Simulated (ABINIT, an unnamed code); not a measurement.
# Lattice dynamics of Tl3Si (Pm-3m) in two programs

Aim: the phonon dispersion of Tl3Si (Pm-3m), checked by a second program.

Main program and level: ABINIT 10.8.3; DFT LDA, scalar-relativistic, plane waves, HGH norm-conserving pseudopotentials.

The structure was built from a prototype and need not be the compound's stable phase.

### 1. The starting structure

The structure is cubic, space group Pm-3m (No. 221). The conventional cell has a = 4.607 Å, b = 4.607 Å, c = 4.607 Å, α = 90.00°, β = 90.00°, γ = 90.00°. Nearest to Si lie 12 Tl at 3.26 Å. Nearest to Tl lie 4 Si at 3.26 Å and 8 Tl at 3.26 Å. Farther neighbours are not listed.

### 2. Relaxation

The harmonic expansion needs vanishing forces, and a free crystal bears no stress, so cell and atoms are brought to rest. Stress is more sensitive to the basis than forces are: the last 3 Ha under the cutoff are smoothed with ecutsm, and the cutoff is raised above that of the later runs.

The starting cell comes from a relaxation made beforehand in the unnamed code (LDA, PseudoDojo NC).

relax.abi

```
# relaxation
ionmov 2
optcell 2
dilatmx 1.08
ntime 40
tolmxf 1.0d-05
tolvrs 1.0d-14
prtwf 0
prtden 0
chksymtnons 0

# basis, mesh and filling
ecut 26.0
ecutsm 3.0
ixc 7
ngkpt 6 6 6
nshiftk 1
shiftk 0.0 0.0 0.0
istwfk *1
occopt 3
tsmear 0.01
nband 12
nstep 100
diemac 1000000.0
prtebands 0
prtgsr 0
useylm 1

# cell and atoms
acell 3*1.0 Angstrom
rprim 
    4.607473417 0.0 0.0
    0.0 4.607473417 0.0
    0.0 0.0 4.607473417
ntypat 2
znucl 14 81
natom 4
typat 1 2 2 2
xred 
    0.0 0.0 0.0
    0.0 0.5 0.5
    0.5 0.0 0.5
    0.5 0.5 0.0
pp_dirpath "./pseudo"
pseudos "Si.hgh, Tl.hgh"
```

Launch:

```
> OMP_NUM_THREADS=1 mpirun -n 4 abinit relax.abi > relax.log
```

Numbers of over 12 decimals in the logs are rounded to 6 here.

relax.abo, the main output file:

```text
[banners, grids, parts of the stress and lines that vanish by symmetry left out]
- input  file    -> relax.abi
- output file    -> relax.abo
- root for input  files -> relaxi
[...]
Symmetries : space group Pm -3 m (#221); Bravais cP (primitive cubic)
[...]
mpw =        5294          nfft =       91125          nkpt =          20
[...]
== DATASET  1 ==================================================================
[...]
cutoff_energies: {ecut:  26.0, pawecutdg:  -1.0, }
[...]
Exchange-correlation functional for the present dataset will be:
  LDA: Perdew-Wang 92 LSD fit to Ceperley-Alder data - ixc=7
[...]
ETOT  1  -10.348513062739    -1.035E+01 8.703E-03 7.096E+02
 ETOT  2  -10.441460155364    -9.295E-02 1.365E-03 2.303E+01
 ETOT  3  -10.444793716192    -3.334E-03 1.050E-04 1.090E+00
 ETOT  4  -10.444908800606    -1.151E-04 1.258E-05 9.813E-03
 ETOT  5  -10.444910192088    -1.391E-06 1.299E-05 1.431E-03
[...]
At SCF step   10       vres2   =  1.01E-15 < tolvrs=  1.00E-14 =>converged.
[...]
sigma(1 1)=  1.23129165E-04  sigma(3 2)=  0.00000000E+00
  sigma(2 2)=  1.23129165E-04  sigma(3 1)=  0.00000000E+00
  sigma(3 3)=  1.23129165E-04  sigma(2 1)=  0.00000000E+00
[...]
convergence: {deltae: -1.190E-13, res2:  1.011E-15, residm:  3.242E-07, diffor: null, }
etotal    :  -1.04449104E+01
[...]
ETOT  1  -10.445704088470    -1.045E+01 1.294E-05 4.420E-01
[...]
At SCF step    8       vres2   =  5.86E-15 < tolvrs=  1.00E-14 =>converged.
[...]
sigma(1 1)=  1.10528113E-04  sigma(3 2)=  0.00000000E+00
  sigma(2 2)=  1.10528113E-04  sigma(3 1)=  0.00000000E+00
  sigma(3 3)=  1.10528113E-04  sigma(2 1)=  0.00000000E+00
[...]
convergence: {deltae:  7.461E-14, res2:  5.862E-15, residm:  1.030E-09, diffor: null, }
etotal    :  -1.04457623E+01
[...]
ETOT  1  -10.445319963599    -1.045E+01 8.505E+01 2.589E+01
[...]
At SCF step    9       vres2   =  3.08E-15 < tolvrs=  1.00E-14 =>converged.
[...]
sigma(1 1)= -2.20963823E-05  sigma(3 2)=  0.00000000E+00
  sigma(2 2)= -2.20963823E-05  sigma(3 1)=  0.00000000E+00
  sigma(3 3)= -2.20963823E-05  sigma(2 1)=  0.00000000E+00
[...]
convergence: {deltae:  2.487E-14, res2:  3.079E-15, residm:  4.078E-13, diffor: null, }
etotal    :  -1.04485586E+01
[...]
ETOT  1  -10.448551667454    -1.045E+01 4.551E-08 6.984E-01
[...]
At SCF step    8       vres2   =  5.17E-15 < tolvrs=  1.00E-14 =>converged.
[...]
sigma(1 1)=  2.73448817E-06  sigma(3 2)=  0.00000000E+00
  sigma(2 2)=  2.73448817E-06  sigma(3 1)=  0.00000000E+00
  sigma(3 3)=  2.73448817E-06  sigma(2 1)=  0.00000000E+00
[...]
convergence: {deltae:  2.665E-14, res2:  5.168E-15, residm:  6.152E-14, diffor: null, }
etotal    :  -1.04486385E+01
[...]
ETOT  1  -10.448638776165    -1.045E+01 1.358E-02 8.521E-03
[...]
ETOT  6  -10.448639837427     1.883E-13 1.566E-14 3.691E-13
 ETOT  7  -10.448639837428    -2.558E-13 4.663E-14 5.429E-15
 At SCF step    7       vres2   =  5.43E-15 < tolvrs=  1.00E-14 =>converged.
[...]
sigma(1 1)=  5.32371380E-08  sigma(3 2)=  0.00000000E+00
  sigma(2 2)=  5.32371380E-08  sigma(3 1)=  0.00000000E+00
  sigma(3 3)=  5.32371380E-08  sigma(2 1)=  0.00000000E+00
[...]
convergence: {deltae: -2.558E-13, res2:  5.429E-15, residm:  4.663E-14, diffor: null, }
etotal    :  -1.04486398E+01
[...]
At Broyd/MD step   5, gradients are converged :
[...]
sigma(1 1)=  5.32371380E-08  sigma(3 2)=  0.00000000E+00
  sigma(2 2)=  5.32371380E-08  sigma(3 1)=  0.00000000E+00
  sigma(3 3)=  5.32371380E-08  sigma(2 1)=  0.00000000E+00
[...]
- sigma(1 1)=  1.56629068E-03  sigma(3 2)=  0.00000000E+00
- sigma(2 2)=  1.56629068E-03  sigma(3 1)=  0.00000000E+00
- sigma(3 3)=  1.56629068E-03  sigma(2 1)=  0.00000000E+00
[...]
fcart     -0.0000000000E+00 -0.0000000000E+00 -0.0000000000E+00
           strten      5.3237138002E-08  5.3237138002E-08  5.3237138002E-08
================================================================================

[key lines of the parts left out:]
pressure_GPa:  -1.5663E-03
Total energy (etotal) [Ha]= -1.04486398374276E+01
```

Wall time 30 s (4 MPI ranks of Intel Xeon 6975P-C (Granite Rapids), shared host).

Relaxation path:

| step | energy less that of the first step (eV) | largest force (eV/Å) | volume (Å³) |
| --- | --- | --- | --- |
| 1 | 0.0000 | 0.0000 | 97.81 |
| 2 | -0.0232 | 0.0000 | 96.73 |
| 3 | -0.0993 | 0.0000 | 88.47 |
| 4 | -0.1014 | 0.0000 | 89.71 |
| 5 | -0.1015 | 0.0000 | 89.58 |

| conventional cell, symmetrised | before | after | change |
| --- | --- | --- | --- |
| a (Å) | 4.607 | 4.474 | -2.9 % |
| b (Å) | 4.607 | 4.474 | -2.9 % |
| c (Å) | 4.607 | 4.474 | -2.9 % |
| volume (Å³/atom) | 24.45 | 22.39 | -8.4 % |

Read from the output:

```yaml
volume_per_atom: 22.39 Å³
pressure: -0.001566 GPa
gap_on_the_k_mesh: 0 eV
```

The volume changes by -8.4 % from the cell with which this run began.

### 3. Self-consistent run for the response

First-order wavefunctions inherit every error of the ground state, hence the very tight tolvrs. Occupations are smeared.

gs.abi

```
# ground state
tolvrs 1.0d-16
prtden 1
prtwf 1

# basis, mesh and filling
ecut 20.0
ixc 7
ngkpt 6 6 6
nshiftk 1
shiftk 0.0 0.0 0.0
istwfk *1
occopt 3
tsmear 0.01
nband 12
nstep 100
diemac 1000000.0
prtebands 0
prtgsr 0
useylm 1

# cell and atoms
acell 3*1.0 Angstrom
rprim 
    4.474340212 0.0 0.0
    0.0 4.474340212 0.0
    0.0 0.0 4.474340212
ntypat 2
znucl 14 81
natom 4
typat 1 2 2 2
xred 
    0.0 0.0 0.0
    0.0 0.5 0.5
    0.5 0.0 0.5
    0.5 0.5 0.0
pp_dirpath "./pseudo"
pseudos "Si.hgh, Tl.hgh"
```

Launch:

```
> OMP_NUM_THREADS=1 mpirun -n 4 abinit gs.abi > gs.log
```

gs.abo, the main output file:

```text
[banners, grids, parts of the stress and lines that vanish by symmetry left out]
- input  file    -> gs.abi
- output file    -> gs.abo
- root for input  files -> gsi
[...]
Symmetries : space group Pm -3 m (#221); Bravais cP (primitive cubic)
[...]
mpw =        2601          nfft =       46656          nkpt =          20
[...]
== DATASET  1 ==================================================================
[...]
cutoff_energies: {ecut:  20.0, pawecutdg:  -1.0, }
[...]
Exchange-correlation functional for the present dataset will be:
  LDA: Perdew-Wang 92 LSD fit to Ceperley-Alder data - ixc=7
[...]
ETOT  1  -10.361829799974    -1.036E+01 1.097E-02 3.456E+02
 ETOT  2  -10.445745786573    -8.392E-02 1.842E-03 1.040E+01
 ETOT  3  -10.448521471476    -2.776E-03 1.336E-04 3.769E-01
 ETOT  4  -10.448591665780    -7.019E-05 1.004E-04 2.383E-03
 ETOT  5  -10.448592284410    -6.186E-07 1.081E-04 2.828E-04
[...]
ETOT 10  -10.448592358810     2.487E-14 9.803E-06 1.857E-16
 ETOT 11  -10.448592358810     1.599E-14 8.442E-06 4.296E-18
 At SCF step   11       vres2   =  4.30E-18 < tolvrs=  1.00E-16 =>converged.
[...]
sigma(1 1)=  2.58429044E-07  sigma(3 2)=  0.00000000E+00
  sigma(2 2)=  2.58429044E-07  sigma(3 1)=  0.00000000E+00
  sigma(3 3)=  2.58429044E-07  sigma(2 1)=  0.00000000E+00
[...]
convergence: {deltae:  1.599E-14, res2:  4.296E-18, residm:  8.442E-06, diffor: null, }
etotal    :  -1.04485924E+01
[...]
sigma(1 1)=  2.58429044E-07  sigma(3 2)=  0.00000000E+00
  sigma(2 2)=  2.58429044E-07  sigma(3 1)=  0.00000000E+00
  sigma(3 3)=  2.58429044E-07  sigma(2 1)=  0.00000000E+00
[...]
- sigma(1 1)=  7.60324497E-03  sigma(3 2)=  0.00000000E+00
- sigma(2 2)=  7.60324497E-03  sigma(3 1)=  0.00000000E+00
- sigma(3 3)=  7.60324497E-03  sigma(2 1)=  0.00000000E+00
[...]
fcart     -0.0000000000E+00 -0.0000000000E+00 -0.0000000000E+00
           strten      2.5842904379E-07  2.5842904379E-07  2.5842904379E-07
================================================================================

[key lines of the parts left out:]
pressure_GPa:  -7.6032E-03
```

Elapsed: 4 s, on 4 MPI ranks.

This step gave:

| Item | Value |
| --- | --- |
| pressure | -0.007603 GPa |

The cell stands at -0.0076 GPa, close enough for phonons.

(Part 1 of 5 ends here.)

[Host names and launcher messages were left out of these logs when they were recorded.]

[Logs are printed without paths, hosts, clocks, repeated set-up lines and the standing remarks that a program may print on its own settings, such as how far it seeks lower states.]

[Hosts, paths, dates, database ids (printed as entryN), source tags and the programs' standing remarks are cut or masked in the printed files.]
